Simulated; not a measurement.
# SnPb (model cell, started as rocksalt type): a soft mode frozen in

Which phase does SnPb (model cell, started as rocksalt type) fall into along its unstable mode, and how much energy does it gain?

Calculated with an electronic-structure code; DFT PBEsol, scalar-relativistic, plane waves, PAW; PAW set soft_1.

Most raw output is cut from this account.

The structure was built from a prototype and need not be the compound's stable phase.

### Step 1. Starting point

It takes space group Fm-3m (No. 225, cubic). Conventional cell: a = 6.222 Å, b = 6.222 Å, c = 6.222 Å, α = 90.00°, β = 90.00°, γ = 90.00°. Nearest to Pb lie 6 Sn at 3.11 Å. Nearest to Sn lie 6 Pb at 3.11 Å. Farther neighbours are not listed.

As a file:

```cif
data_structure
_symmetry_space_group_name_H-M 'P 1'
_symmetry_Int_Tables_number 1
_cell_length_a 4.3999
_cell_length_b 4.3999
_cell_length_c 4.3999
_cell_angle_alpha 60.000
_cell_angle_beta 60.000
_cell_angle_gamma 60.000
_cell_volume 60.23
loop_
_atom_site_label
_atom_site_type_symbol
_atom_site_fract_x
_atom_site_fract_y
_atom_site_fract_z
_atom_site_occupancy
Pb1 Pb 0.00000 0.00000 0.00000 1
Sn2 Sn 0.50000 0.50000 0.50000 1
```

### Step 2. Response at finite wavevector

The cell comes from relaxations at this level that are not shown. Stability and thermal properties need the whole zone. Linear response on a 4×4×4 q mesh gives force constants as far as a supercell of that size would.

input.yaml reads:

```yaml
crystal:
  lattice:
    - [0.0, 3.1111967091, 3.1111967091]
    - [3.1111967091, 0.0, 3.1111967091]
    - [3.1111967091, 3.1111967091, 0.0]
  atoms:
    - { symbol: Pb, position: [0.0, 0.0, 0.0] }
    - { symbol: Sn, position: [0.5, 0.5, 0.5] }
kpoints:
  mp_grid: { grid: [12, 12, 12] }
hamiltonian:
  xc: pbesol
  pseudopotentials: { kind: paw, paw: { folder: soft_1 }, xc_functional: pbe }
scf:
  occupations: { method: methfessel_paxton, width: 0.2 }
output:
  eigenvalues: true
phonons:
  method: dfpt
  qmesh: [4, 4, 4]
  temperatures: { t_max: 1000, t_step: 50 }
  qpath:
    path:
      - [[0.0, 0.0, 0.0], [0.5, 0.0, 0.5], [0.625, 0.25, 0.625]]
      - [[0.375, 0.375, 0.75], [0.0, 0.0, 0.0], [0.5, 0.5, 0.5], [0.5, 0.25, 0.75], [0.5, 0.0, 0.5]]
    npoints: 10
```

Command:

```console
$ dft run input.yaml --threads 4 --pin off --max-ram 10240MiB --backend cpu --events-out ev --progress --plain --runs-dir out
```

It took 6.9 min on 4 threads of Arm Neoverse V1, shared host; peak memory 4.1 GiB.

Numbers from this step:

```yaml
volume_per_atom: 30.11 Å³
gap_on_the_k_mesh: 0 eV
sum_rule_residual_before_enforcement: 9.11e-6 eV/Å²
lowest_frequency_on_the_path: -26.27 cm⁻¹
point_group: m-3m
highest_frequency_on_the_path_or_at_a_solved_wavevector: 112.9 cm⁻¹
highest_optical_mode_at_the_zone_centre_no_lo_to_term: 109.0 cm⁻¹
lowest_optical_zone_centre_mode: 109.0 cm⁻¹
lowest_mode_on_the_q_mesh_acoustic_modes_at_gamma_apart: -25.37 cm⁻¹
```

Frequencies (cm⁻¹) solved at each irreducible wavevector; negative means imaginary. Frequencies by wavevector, by row:

```
q in reciprocal lattice units  star  mode 1  mode 2  mode 3  mode 4  mode 5  mode 6
                        0 0 0     1       0       0       0     109     109     109
                     0 0 0.25     8      39      39    48.8    65.8    82.7    82.7
                     0 0 -0.5     4    61.8    61.8    71.1    78.9    78.9    94.6
                  0 0.25 0.25     6     -14     -14    60.1    86.6     104     104
                  0 0.25 -0.5    24    34.7    36.2    42.2      94    96.3   103.7
                 0 0.25 -0.25    12   -16.1    52.8    65.4    77.7    86.1   104.2
                  0 -0.5 -0.5     3   -25.4   -22.9   -22.9   110.2   110.2   112.3
              0.25 -0.5 -0.25     6   -20.6   -20.6    65.9    84.6   109.2   109.2
```

Interpolated from a 4×4×4 q mesh. Phonon branches along the path, in cm⁻¹:

```csv
point,branch 1,branch 2,branch 3,branch 4,branch 5,branch 6
Γ,0,0,0,109,109,109
halfway,-14,-14,60,87,104,104
X,-25,-23,-23,110,110,112
halfway,-26,3,9,105,106,112
U,-26,34,45,94,97,113
jump to K,-26,34,45,94,97,113
halfway,-16,56,58,74,75,95
Γ,0,0,0,109,109,109
halfway,39,39,49,66,83,83
L,62,62,71,79,79,95
halfway,38,38,64,82,100,100
W,-21,-21,66,85,109,109
halfway,-25,-24,40,98,107,112
X,-25,-23,-23,110,110,112
```

Symmetry leaves 8 wavevectors to solve. The lowest mode among them, the acoustic zeros apart, lies at q = (0, -0.5, -0.5) and is imaginary, 25.4i cm⁻¹, so the energy falls along it.

### Step 3. The mode frozen in, largest atomic shift 0 Å

The mode followed lies at q = (0, -0.5, -0.5) with frequency 22.9i cm⁻¹ and is 2-fold degenerate, one of the unstable modes though not the softest. At small amplitude the distorted cell has space group no. 63 by a symmetry search on the positions. The undistorted cell that holds it gives the zero of energy on the same k mesh.

System of this step: SnPb (model cell, started as rocksalt type). Symmetry: Fm-3m, No. 225, cubic system. The conventional cell has a = 6.222 Å, b = 6.222 Å, c = 6.222 Å, α = 90.00°, β = 90.00°, γ = 90.00°. Nearest to Pb lie 6 Sn at 3.11 Å. Nearest to Sn lie 6 Pb at 3.11 Å. Farther neighbours are not listed.

input.yaml, the sections that differ from step 2:

```yaml
crystal:
  lattice:
    - [0.0, -3.1111967091, -3.1111967091]
    - [0.0, 3.1111967091, -3.1111967091]
    - [6.2223934182, 0.0, 0.0]
  atoms:
    - { symbol: Pb, position: [0.5, 0.5, 0.5] }
    - { symbol: Pb, position: [0.0, 0.0, 0.0] }
    - { symbol: Sn, position: [0.5, 0.5, 0.0] }
    - { symbol: Sn, position: [0.0, 0.0, 0.5] }
kpoints:
  mp_grid: { grid: [10, 10, 8] }
output:
  forces: true
  stress: true
  eigenvalues: true
# hamiltonian, scf: as in step 2
# phonons: removed
```

The job ended after 6.7 s (4 threads; peak memory 0.6 GiB).

Numbers from this step:

```
pressure                         : 0.03259 GPa
energy from the undistorted cell : 0 meV/atom
```

The run ends at a pressure of 0.03 GPa.

### Step 4. The mode frozen in, largest atomic shift 0.6 Å

The atoms are moved along the unstable eigenvector, the largest shift by 0.6 Å, with the cell fixed.

input.yaml, the sections that differ from step 3:

```yaml
crystal:
  lattice:
    - [0.0, -3.1111967091, -3.1111967091]
    - [0.0, 3.1111967091, -3.1111967091]
    - [6.2223934182, 0.0, 0.0]
  atoms:
    - { symbol: Pb, position: [0.5945288852, 0.5945288852, 0.5] }
    - { symbol: Pb, position: [-0.0945288852, -0.0945288852, 0.0] }
    - { symbol: Sn, position: [0.4035740816, 0.4035740816, 0.0] }
    - { symbol: Sn, position: [0.0964259184, 0.0964259184, 0.5] }
# kpoints, hamiltonian, scf, output: as in step 3
```

It took 9.6 s on 4 threads; peak memory 0.71 GiB.

Numbers from this step:

* pressure: -0.7905 GPa
* energy from the undistorted cell: -26.46 meV/atom

The energy, extrapolated to zero smearing, is -26.46 meV/atom against the undistorted cell.

The run ends at a pressure of -0.79 GPa, with forces up to 0.035 eV/Å.

### Step 5. Energy along the mode, all amplitudes (two of the runs are shown above)

An imaginary frequency means negative curvature, so the energy should fall and then rise again as anharmonic terms take over.

Numbers from this step:

| Quantity | Value |
| --- | --- |
| depth at the lowest point sampled | 26.46 meV/atom |
| largest atomic shift at that point | 0.6 Å |

The energy from the parent by largest atomic shift:

```csv
largest atomic shift (Å),energy from the parent (meV/atom)
0.000,0
0.040,-0.206
0.080,-0.833
0.140,-2.58
0.220,-6.30
0.320,-11.9
0.450,-19.7
0.600,-26.5
```

Displacement at unit largest shift by atom:

| atom | x (Å) | y (Å) | z (Å) | size |
| --- | --- | --- | --- | --- |
| Pb1 | 0.00 | 0.00 | -0.98 | 0.98 |
| Pb2 | 0.00 | 0.00 | 0.98 | 0.98 |
| Sn3 | 0.00 | 0.00 | 1.00 | 1.00 |
| Sn4 | 0.00 | 0.00 | -1.00 | 1.00 |

The lowest of the steps tried is the last one, at 0.6 Å, 26.5 meV/atom below the parent; the bottom of the well need not coincide with a step.

### Step 6. Relaxing from the distorted cell

Starting from the lowest point found, all atoms and the cell are let go, so that strain and other modes of the same symmetry can join in.

Edit input.yaml of step 4 so:

```diff
@@ -21 +21,6 @@
   eigenvalues: true
+relax:
+  adjacent_minimum: "off"
+  f_tol: 0.002
+  max_steps: 120
+  cell: { stress_tol: 0.03 }
```

Run time: 1.7 min. Hardware: 4 threads; peak memory 0.79 GiB; 6.8 min of CPU time.

The steps of the relaxation:

```
step  energy less that of the first step (eV)  largest force component (eV/Å)  pressure (GPa)  volume (Å³)
   1                                   0.0000                          0.0349           -0.79       120.46
   2                                  -0.1153                          0.1139           -0.01       117.03
   3                                  -0.1745                          0.0967            0.41       115.77
   4                                  -0.1958                          0.0417           -0.06       116.63
   5                                  -0.1973                          0.0240           -0.20       116.87
   6                                  -0.1983                          0.0196            0.13       116.17
   7                                  -0.1985                          0.0034           -0.02       116.47
   8                                  -0.1986                          0.0020            0.00       116.43
  9*                                  -0.1984                          0.0021            0.00       116.43
  10                                  -0.1984                          0.0000            0.00       116.43
 11*                                  -0.1984                          0.0000            0.00       116.43
```

Relaxation steps marked * repeat the geometry before them on a plane-wave basis chosen anew for their cell, so energy and pressure can jump there.

The run keeps the 8 symmetry operations that it works with, so distortions that break them were not tested.

| conventional cell, symmetrised | before | after | change |
| --- | --- | --- | --- |
| a (Å) | 6.222 | 6.216 | -0.1 % |
| b (Å) | 6.222 | 6.626 | +6.5 % |
| c (Å) | 6.222 | 5.653 | -9.1 % |
| volume (Å³/atom) | 30.11 | 29.11 | -3.3 % |

The atoms that moved most (Å, as changes of fractional coordinates times the final cell):

| atom | dx | dy | dz | length |
| --- | --- | --- | --- | --- |
| Sn3 | 0.000 | 0.000 | 0.251 | 0.251 |
| Sn4 | 0.000 | 0.000 | -0.251 | 0.251 |
| Pb1 | 0.000 | 0.000 | -0.148 | 0.148 |
| Pb2 | 0.000 | 0.000 | 0.148 | 0.148 |

This step gave:

* pressure: -0.003171 GPa
* volume per atom: 29.11 Å³

The distorted start has space group Cmcm; the relaxation ends in Cmcm.

### Step 7. The new phase in its own primitive cell

The relaxed structure is symmetrised, reduced to its primitive cell and relaxed tightly, as its phonons need.

input.yaml, the sections that differ from step 6:

```yaml
crystal:
  lattice:
    - [3.1079908355, -3.3130261512, 0.0]
    - [3.1079908355, 3.3130261512, 0.0]
    - [0.0, 0.0, 5.6534509274]
  atoms:
    - { symbol: Pb, position: [0.1330777012, 0.8669222988, 0.25] }
    - { symbol: Pb, position: [0.8669222988, 0.1330777012, 0.75] }
    - { symbol: Sn, position: [0.3843312616, 0.6156687384, 0.75] }
    - { symbol: Sn, position: [0.6156687384, 0.3843312616, 0.25] }
relax:
  adjacent_minimum: "off"
  f_tol: 0.001
  max_steps: 60
  cell: { stress_tol: 0.01 }
# kpoints, hamiltonian, scf, output: as in step 6
```

The job ended after 49 s (4 threads; peak memory 0.75 GiB; 3.2 min of CPU time).

Little changed from the start: no atom moved by 0.005 Å and no cell edge by 0.1 %.

This step gave:

```yaml
pressure: -1.77e-4 GPa
```

The largest force component left is 0.14 meV/Å and the pressure is 0.000 GPa, within the tolerances set. The cell now holds 29.11 Å³/atom.

### Step 8. Modes of the new phase, k-mesh 10×10×8

A relaxed structure may still be a saddle point, so its zone-centre modes are computed. No field response is asked, since the mesh shows no gap.

input.yaml, the sections that differ from step 7:

```yaml
crystal:
  lattice:
    - [3.1079760956, -3.3150880105, 0.0]
    - [3.1079760956, 3.3150880105, 0.0]
    - [0.0, 0.0, 5.6498274491]
  atoms:
    - { symbol: Pb, position: [0.1331400461, 0.8668599539, 0.25] }
    - { symbol: Pb, position: [0.8668599539, 0.1331400461, 0.75] }
    - { symbol: Sn, position: [0.3843849545, 0.6156150455, 0.75] }
    - { symbol: Sn, position: [0.6156150455, 0.3843849545, 0.25] }
output:
  eigenvalues: true
phonons:
  method: dfpt
# kpoints, hamiltonian, scf: as in step 7
# relax: removed
```

The job ended after 1.8 min (4 threads; peak memory 2 GiB; 6.9 min of CPU time).

This step gave:

```yaml
sum_rule_residual_before_enforcement: 6.38e-5 eV/Å²
point_group: mmm
highest_optical_mode_at_the_zone_centre_no_lo_to_term: 112.0 cm⁻¹
lowest_optical_zone_centre_mode: -19.29 cm⁻¹
```

Patterns of degenerate modes are one choice out of their space. The modes at Γ (shares of kinetic energy by element, %) (negative means imaginary):

| mode | frequency (cm⁻¹) | symmetry | Pb % | Sn % |
| --- | --- | --- | --- | --- |
| 1 | -19.3 | B1g | 62 | 38 |
| 2 | 0.0 | acoustic | 64 | 36 |
| 3 | 0.0 | acoustic | 64 | 36 |
| 4 | 0.0 | acoustic | 64 | 36 |
| 5 | 46.1 | Ag | 77 | 23 |
| 6 | 63.1 | B3g | 73 | 27 |
| 7 | 64.8 | B1u | 36 | 64 |
| 8 | 76.7 | B2u | 36 | 64 |
| 9 | 83.7 | Ag | 23 | 77 |
| 10 | 101.8 | B3g | 27 | 73 |
| 11 | 110.8 | B1g | 38 | 62 |
| 12 | 112.0 | B3u | 36 | 64 |

Displacements in mode 1 (-19.3 cm⁻¹), the largest set to 1:
```
Pb1  0.97  0.00  0.00
Pb2 -0.97  0.00  0.00
Sn3 -1.00  0.00  0.00
Sn4  1.00  0.00  0.00
```

Displacements in mode 8 (76.7 cm⁻¹), the largest set to 1:
```
Pb1  0.00 -0.57  0.00
Pb2  0.00 -0.57  0.00
Sn3  0.00  1.00  0.00
Sn4  0.00  1.00  0.00
```

Before it was imposed, the acoustic sum rule was missed by 6.4e-5 eV/Å². Small misses are needed for a sound result but don't prove that mesh and cutoff are converged. The lowest optical mode is imaginary, 19.3i cm⁻¹, so the energy falls along it.

### Step 9. Summary of results

| Item | Value |
| --- | --- |
| unstable mode of the parent | q = (0, -0.5, -0.5), 23i cm⁻¹ |
| depth at the lowest point sampled | 26.5 meV/atom |
| largest atomic shift at that point | 0.6 Å |
| space group reached (within 0.01 Å) | Cmcm |
| energy gained over the parent (first relaxation, on the mesh of the frozen mode) | 76.2 meV/atom |
| volume per atom, phase reached | 29.1 Å³ |
| lowest optical zone-centre mode, phase reached | -19.3 cm⁻¹ |
| highest optical mode at the zone centre (no LO-TO term), phase reached | 112 cm⁻¹ |

Along this mode the structure falls into Cmcm, 76.2 meV/atom below the parent. At the parent's cell the well is 26.46 meV/atom deep on the steps tried, with its lowest point at a shift of 0.6 Å. That is the last step tried, so the steps alone don't bracket the bottom of the well. Relaxing atoms and cell changes the gain by +49.70 meV/atom against the lowest step (energies at zero smearing). Most of the total comes from this relaxation. The new phase still has an imaginary mode at the zone centre of its cell, so it is a saddle point on the way to a lower structure. Of the 4 patterns followed to their end from this parent, this one ends 47.9 meV/atom above the lowest, P4/mmm. Each path keeps the symmetry of its pattern, so a lower phase may lie along a pattern not tried. With no gap, or one that is small against the smearing, the frequencies hang on the k mesh and the smearing, most of all near Kohn anomalies. Spin-orbit coupling is left out, which can matter for the heavy elements here. The PAW files were made for PBE and serve the other functionals too. A phonon run warned that its eigensolver left some bands unconverged in a pass. The starting cell was built on a prototype and not taken from a measurement, so the phase need not exist.

[Logs are printed without paths, hosts, clocks, repeated set-up lines and the standing remarks that a program may print on its own settings, such as how far it seeks lower states.]

[Hosts, paths, dates, database ids (printed as entryN), source tags and the programs' standing remarks are cut or masked in the printed files.]
